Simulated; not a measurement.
# W(110) / 3 × (3 Nb(110), 3 W(110)) / W(110): do interface resistances add?

Aim: resistance against the number of bilayers, first W(110) / 3 × (3 Nb(110), 3 W(110)) / W(110).

Main program and level: unnamed code; plane-wave DFT, PBE, PAW files; ballistic transport by layer matching (Landauer), zero bias; PAW set soft_1.

This is a report of a sequence of runs, with most program output left out.

**1. The starting structure**

The cell holds 24 atoms: 15 W and 9 Nb. Cell: a = 2.741 Å, b = 2.741 Å, c = 56.533 Å, α = 90.0°, β = 90.0°, γ = 109.5°. It derives from W and Nb. Regions: lead, 9 atoms (9 W); films, 15 atoms (9 Nb and 6 W). The structure is stacked along c, and the current runs across the ab planes.

**2. With 3 films**

The film is laid into the lead at the lead's in-plane lattice, and the cell closes on the lead's own image. The mesh across the current, 28×28, is finer than the density's, because channels open and close sharply across the zone. Energies from -1 to 1 eV in steps of 0.036 eV cover the slope of the Fermi function at 300 K, so the program can form a conductance.

The input, input.yaml:

```yaml
crystal:
  lattice:
    - [1.5824, -2.2378515411, 0.0]
    - [1.5824, 2.2378515411, 0.0]
    - [0.0, 0.0, 56.5325242355]
  atoms:
    - { symbol: W, position: [0.0, 0.0, 0.0197926023] }
    - { symbol: W, position: [0.5, 0.5, 0.059377807] }
    - { symbol: W, position: [0.0, 0.0, 0.0989630116] }
    - { symbol: W, position: [0.5, 0.5, 0.1385482163] }
    - { symbol: Nb, position: [0.0, 0.0, 0.1809087036] }
    - { symbol: Nb, position: [0.5, 0.5, 0.2260444736] }
    - { symbol: Nb, position: [0.0, 0.0, 0.2711802437] }
    - { symbol: W, position: [0.5, 0.5, 0.313540731] }
    - { symbol: W, position: [0.0, 0.0, 0.3531259357] }
    - { symbol: W, position: [0.5, 0.5, 0.3927111403] }
    - { symbol: Nb, position: [0.0, 0.0, 0.4350716276] }
    - { symbol: Nb, position: [0.5, 0.5, 0.4802073977] }
    - { symbol: Nb, position: [0.0, 0.0, 0.5253431677] }
    - { symbol: W, position: [0.5, 0.5, 0.567703655] }
    - { symbol: W, position: [0.0, 0.0, 0.6072888597] }
    - { symbol: W, position: [0.5, 0.5, 0.6468740643] }
    - { symbol: Nb, position: [0.0, 0.0, 0.6892345517] }
    - { symbol: Nb, position: [0.5, 0.5, 0.7343703217] }
    - { symbol: Nb, position: [0.0, 0.0, 0.7795060917] }
    - { symbol: W, position: [0.5, 0.5, 0.8218665791] }
    - { symbol: W, position: [0.0, 0.0, 0.8614517837] }
    - { symbol: W, position: [0.5, 0.5, 0.9010369884] }
    - { symbol: W, position: [0.0, 0.0, 0.940622193] }
    - { symbol: W, position: [0.5, 0.5, 0.9802073977] }
kpoints:
  mp_grid: { grid: [14, 14, 1] }
hamiltonian:
  xc: pbe
  pseudopotentials: { kind: paw, paw: { folder: soft_1 } }
scf:
  occupations: { method: fermi_dirac, width: 0.1 }
output:
  transmission: { leads: [[0, 1]], kmesh: [28, 28], e_range: [-1.0, 1.0], de: 0.036 }
  write_potential: true
  write_density: true
  volumetric_format: npy
  elf: true
```

Started as:

```
> dft run input.yaml --threads 4 --pin off --max-ram 8192MiB --backend cpu --events-out ev --progress --plain --runs-dir out
```

Run time: 7.4 min. Hardware: 4 threads of AMD EPYC 7B13 (Zen 3), shared host; peak memory 3.8 GiB; 27 min of CPU time.

Numbers from this step:

| Quantity | Value |
| --- | --- |
| free energy | -196760.0331 eV |
| energy at zero smearing | -196759.7824 eV |
| Fermi energy | 20.45 eV |
| cell area | 7.082 Å² |
| step of the lead's potential | 5.4 meV |
| ballistic conductance of the lead | 9.15e14 S/m² |
| estimated errors of the lead's conductance | 0, 8.4, 0.3 % (band edges, k-mesh, distance from neutral) |
| lead conductance per cell | 0.8363 G₀ |
| conductance of the junction | 3.29e14 S/m² |
| junction conductance per cell | 0.3007 G₀ |
| estimated errors of the junction's conductance | 0.2, 0, 12.1, 6.7, 0.1 % (energy step, band edges, k-mesh, leads' steps, distance from neutral) |
| area resistance that the stack adds (contact term taken off, spin by spin) | 1.947 fΩ m² |

Per spin. Transmission, zone mean against energy, zero at the Fermi level:

energy (eV), transmission, zone mean and a bar from the least value:
```
   -1.000      0.270 ####
   -0.928      0.266 ###
   -0.856      0.269 ####
   -0.784      0.281 ########
   -0.712      0.270 ####
   -0.676      0.274 ######
   -0.604      0.297 ##############
   -0.532      0.310 ##################
   -0.460      0.323 #######################
   -0.424      0.343 ##############################
   -0.388      0.333 ###########################
   -0.316      0.321 ######################
   -0.244      0.287 ##########
   -0.172      0.273 #####
   -0.100      0.292 ############
   -0.064      0.313 ###################
   -0.028      0.291 ############
    0.008      0.309 ##################
    0.080      0.312 ###################
    0.152      0.335 ###########################
    0.224      0.303 ################
    0.260      0.318 #####################
    0.296      0.295 #############
    0.368      0.280 ########
    0.440      0.258 
    0.512      0.281 ########
    0.584      0.307 #################
    0.656      0.289 ###########
    0.692      0.289 ###########
    0.764      0.289 ###########
    0.836      0.285 ##########
    0.908      0.293 ############
    0.980      0.285 ##########
```

Per spin. Open channels, zone mean, lead against energy, zero at the Fermi level:

| energy (eV) | open channels, zone mean, lead |
| --- | --- |
| -1.000 | 0.878 |
| -0.892 | 0.870 |
| -0.820 | 0.855 |
| -0.712 | 0.760 |
| -0.640 | 0.763 |
| -0.532 | 0.773 |
| -0.424 | 0.788 |
| -0.352 | 0.75 |
| -0.244 | 0.704 |
| -0.136 | 0.763 |
| -0.064 | 0.793 |
| 0.008 | 0.837 |
| 0.044 | 0.878 |
| 0.116 | 0.941 |
| 0.224 | 1.04 |
| 0.332 | 1.08 |
| 0.404 | 1.17 |
| 0.512 | 1.30 |
| 0.620 | 1.34 |
| 0.692 | 1.33 |
| 0.800 | 1.40 |
| 0.872 | 1.46 |
| 0.980 | 1.58 |

Transmission over k1 and k2. At 0.0080 eV from the Fermi level.

log10 of the mean of each cell; the least values stand at a floor. Values, 12 rows by 16 columns:
```
 0.1  0.0 -0.2 -0.2 -5.7 -5.7 -5.7 -0.6 -0.1 -0.5 -5.7 -5.7 -0.4  0.0  0.0  0.1
-0.1 -0.3 -0.2 -0.3 -1.4 -5.7 -5.7 -5.7 -5.7 -5.7 -3.8 -0.8 -0.4  0.0  0.0  0.0
-0.4 -0.5 -0.4 -1.2 -1.1 -1.5 -5.7 -5.7 -5.7 -1.3 -1.2 -0.8 -0.3 -0.3 -0.2 -0.3
-0.7 -5.7 -5.7 -4.4 -0.3 -0.1 -0.6 -4.0 -1.9 -1.3 -1.3 -0.5 -1.1 -0.6 -5.7 -5.7
-0.8 -5.7 -5.7 -5.7 -0.9 -0.8 -4.6 -0.9 -0.3 -0.3 -0.5 -3.2 -1.1 -1.6 -1.9 -0.9
 0.0 -0.4 -5.7 -5.7 -5.7 -2.4 -0.8 -0.1 -0.1 -0.1 -0.6 -4.7 -5.7 -5.7 -0.9 -0.1
-0.2 -0.4 -5.7 -1.4 -5.7 -1.0 -0.3  0.0 -0.1 -0.5 -2.0 -1.5 -5.7 -5.7 -5.7 -0.6
-5.7 -5.7 -4.2 -1.1 -1.6 -1.1 -0.6 -0.5 -1.3 -1.4 -0.9 -0.2 -2.2 -5.7 -5.7 -5.7
-0.7 -5.7 -1.2 -0.3 -0.7 -0.9 -3.5 -4.8 -5.7 -1.7 -0.5 -0.2 -1.1 -1.2 -5.7 -5.7
-0.1  0.0  0.0 -0.1 -0.3 -1.1 -1.0 -5.7 -5.7 -5.7 -5.5 -4.4 -0.9 -0.5 -0.2 -0.3
 0.0  0.0  0.0  0.0 -5.7 -5.7 -1.9 -0.7 -0.8 -5.7 -5.7 -5.7 -0.5 -0.3 -0.1 -0.1
 0.2  0.1  0.0 -0.1 -0.8 -1.3 -1.0 -0.1  0.0 -0.4 -5.7 -0.7 -0.6 -0.1 -0.1  0.2
```
Columns: k1 (b1) from -0.5 to 0.464; rows upwards: k2 (b2) from -0.5 to 0.464.

Open channels over k1 and k2. At 0.0080 eV from the Fermi level.

Ten even steps from '_' (0.00) to '@' (3.71), each cell a mean:
```
++++==::::::++____________==++++++__________::::::::==++
====::::::::++______________------__________::::::::::==
::::::::::::--______________________________::::::::::::
::::::::::####====__________________::::::::::::::::::::
..------..####++++++..____________::::::::::::::........
::________++++++**++++::__________::::::::::::::________
..________..++++**@@####..........====::::::::::________
______________==++%%%%##::::::::::::==++::::::::________
..______________--****::::------::::::==......______....
++--______________::::::==++++++==::::::____________++++
++++==____________::::::++++++++++::::::____________++++
++++++____________::::::==++++++==::::::______________==
------______......--::::::======::::====::______________
__________..::::::++==::::::::::::**%%%%++--____________
__________::::::::--++==::::::::::####@@++++==__________
--________::::::::::::::__________--++++##++++++________
..........::::::::::::::____________::++++++****..::::::
::::::::::::::::::::::________________..++++%%%%::------
::::::::::::::______________________________----::::::::
----::::::::::__________......______________++::::::::--
++++==::::::::__________++++++--____________++::::::==++
@@++++::::::::__==______++++++++==______==__--::::::++++
```
Columns: k1 (b1) from -0.5 to 0.464; rows upwards: k2 (b2) from -0.5 to 0.464.

Valence density in the ca plane at fractional y = 0.000, with atoms of W and Nb within 0.2 Å of it. It is the smooth field of the valence electrons, not physical close to the nuclei.

Ten even steps from '0' (0.2 e/Å³) to '9' (5.6 e/Å³), each cell a mean:
```
98300000001699510000000268830000000001688400
64100000000255200000000035410000000000354100
11000000000011000000000001100000000000011000
00000000000000000000000000000000000000000000
00000000000000000000000000000000000000000000
32000000000133100000000023200000000000132100
97200000001588400000000157620000000001576300
99400000001799610000000278840000000002788500
```
Columns run along c (16.0 Å, from fractional 0.02 to 0.30 of the cell), rows up along a (2.7 Å). Atoms in or near the plane, at fractional coordinates: W at (0.02, 0.00), W at (0.10, 0.00), Nb at (0.18, 0.00), Nb at (0.27, 0.00).

Electrostatic potential energy in the ca plane at fractional y = 0.000, with atoms of W and Nb within 0.2 Å of it. With pseudopotentials it is smooth inside the atoms' cores, unlike the true potential.

Ten even steps from '0' (-43 eV) to '9' (22 eV), each cell a mean:
```
22489999996322369999998510038999999985100379
34689999998533589999999742368999999997423689
67899999999867899999999976789999999999767899
89999999999989999999999999999999999999999999
88999999999888899999999988899999999999888999
45799999998644689999999854479999999998544799
22589999997322479999999620148999999996201489
32479999996222369999998400027999999985000279
```
Columns run along c (16.0 Å, from fractional 0.02 to 0.30 of the cell; values clipped at the 3rd and 97th percentile), rows up along a (2.7 Å). Atoms in or near the plane, at fractional coordinates: W at (0.02, 0.00), W at (0.10, 0.00), Nb at (0.18, 0.00), Nb at (0.27, 0.00).

ELF in the ca plane at fractional y = 0.000, with atoms of W and Nb within 0.2 Å of it. It is the smooth field of the valence electrons, not physical close to the nuclei.

Ten even steps from '0' (0.14) to '9' (0.72), each cell a mean:
```
47624534533856833544541695892253234416958822
97324433431588414433441279940343223412799413
43245433452243235433453124312442223431253125
33455434465333455434455322224532223553222246
22355433454222245433454212213532223442122135
75225433441376314433452158721342223421587214
78524433532888723533441498971243224414989712
05724544524813833544541781692254335417915932
```
Columns run along c (16.0 Å, from fractional 0.02 to 0.30 of the cell), rows up along a (2.7 Å). Atoms in or near the plane, at fractional coordinates: W at (0.02, 0.00), W at (0.10, 0.00), Nb at (0.18, 0.00), Nb at (0.27, 0.00).

The lead's potential steps by 5.4 meV from period to period, small in itself. The program estimates the junction's conductance to 12 % from the k-mesh, 0.1 % from the leads' distance from neutral and 6.7 % from their steps.

By hand: 1/G − 1/G_lead = 1/0.3289 − 1/0.9149 = 1.95 fΩ m² with G in 10¹⁵ S/m².

**3. With 4 films, bilayers 4**

The stack now holds 4 films; the k-mesh follows the cell, and the energies span -0.27 to 0.27 eV.

System of this step: W(110) / 4 × (3 Nb(110), 3 W(110)) / W(110). The cell holds 30 atoms: 18 W and 12 Nb. Cell: a = 2.741 Å, b = 2.741 Å, c = 70.901 Å, α = 90.0°, β = 90.0°, γ = 109.5°. It derives from W and Nb. Regions: lead, 9 atoms (9 W); films, 21 atoms (12 Nb and 9 W). The structure is stacked along c, and the current runs across the ab planes.

The input, input.yaml:

```yaml
crystal:
  lattice:
    - [1.5824, -2.2378515411, 0.0]
    - [1.5824, 2.2378515411, 0.0]
    - [0.0, 0.0, 70.9009958984]
  atoms:
    - { symbol: W, position: [0.0, 0.0, 0.015781524] }
    - { symbol: W, position: [0.5, 0.5, 0.0473445721] }
    - { symbol: W, position: [0.0, 0.0, 0.0789076202] }
    - { symbol: W, position: [0.5, 0.5, 0.1104706682] }
    - { symbol: Nb, position: [0.0, 0.0, 0.1442465729] }
    - { symbol: Nb, position: [0.5, 0.5, 0.1802353341] }
    - { symbol: Nb, position: [0.0, 0.0, 0.2162240953] }
    - { symbol: W, position: [0.5, 0.5, 0.25] }
[... 18 atom lines left out ...]
    - { symbol: W, position: [0.0, 0.0, 0.8895293318] }
    - { symbol: W, position: [0.5, 0.5, 0.9210923798] }
    - { symbol: W, position: [0.0, 0.0, 0.9526554279] }
    - { symbol: W, position: [0.5, 0.5, 0.984218476] }
kpoints:
  mp_grid: { grid: [14, 14, 1] }
hamiltonian:
  xc: pbe
  pseudopotentials: { kind: paw, paw: { folder: soft_1 } }
scf:
  occupations: { method: fermi_dirac, width: 0.1 }
output:
  transmission:
    leads: [[0, 1]]
    kmesh: [28, 28]
    e_range: [-0.27, 0.27]
    de: 0.036
  write_potential: true
  write_density: true
  volumetric_format: npy
```

Elapsed: 6.1 min, on 4 threads; peak memory 5.7 GiB.

This step gave:

| Property | Result |
| --- | --- |
| free energy | -241574.8607 eV |
| energy at zero smearing | -241574.5405 eV |
| Fermi energy | 20.32 eV |
| estimated errors of the lead's conductance | 0, 8.4, 0.2 % (band edges, k-mesh, distance from neutral) |
| lead conductance per cell | 0.8368 G₀ |
| conductance of the junction | 3.17e14 S/m² |
| junction conductance per cell | 0.2901 G₀ |
| estimated errors of the junction's conductance | 0.2, 0.7, 12.2, 20.6, 0 % (energy step, band edges, k-mesh, leads' steps, distance from neutral) |
| area resistance that the stack adds (contact term taken off, spin by spin) | 2.058 fΩ m² |

Per spin. Table of transmission, zone mean by energy, zero at the Fermi level:

| energy (eV) | transmission, zone mean |
| --- | --- |
| -0.270 | 0.278 |
| -0.234 | 0.273 |
| -0.198 | 0.277 |
| -0.162 | 0.279 |
| -0.126 | 0.274 |
| -0.090 | 0.279 |
| -0.054 | 0.290 |
| -0.018 | 0.297 |
| 0.018 | 0.285 |
| 0.054 | 0.288 |
| 0.090 | 0.302 |
| 0.126 | 0.323 |
| 0.162 | 0.305 |
| 0.198 | 0.293 |
| 0.234 | 0.294 |
| 0.270 | 0.301 |

The conductance of the junction is 3.2e14 S/m², 3.5 % under the 3.3e14 S/m² of the last finished run, within the error estimates, leads' steps apart, of 12 and 12 %. The estimate from the leads' steps, 21 %, is larger still.

[end of part 1 of 2]

[Logs are printed without paths, hosts, clocks, repeated set-up lines and the standing remarks that a program may print on its own settings, such as how far it seeks lower states.]

[Hosts, paths, dates, database ids (printed as entryN), source tags and the programs' standing remarks are cut or masked in the printed files.]
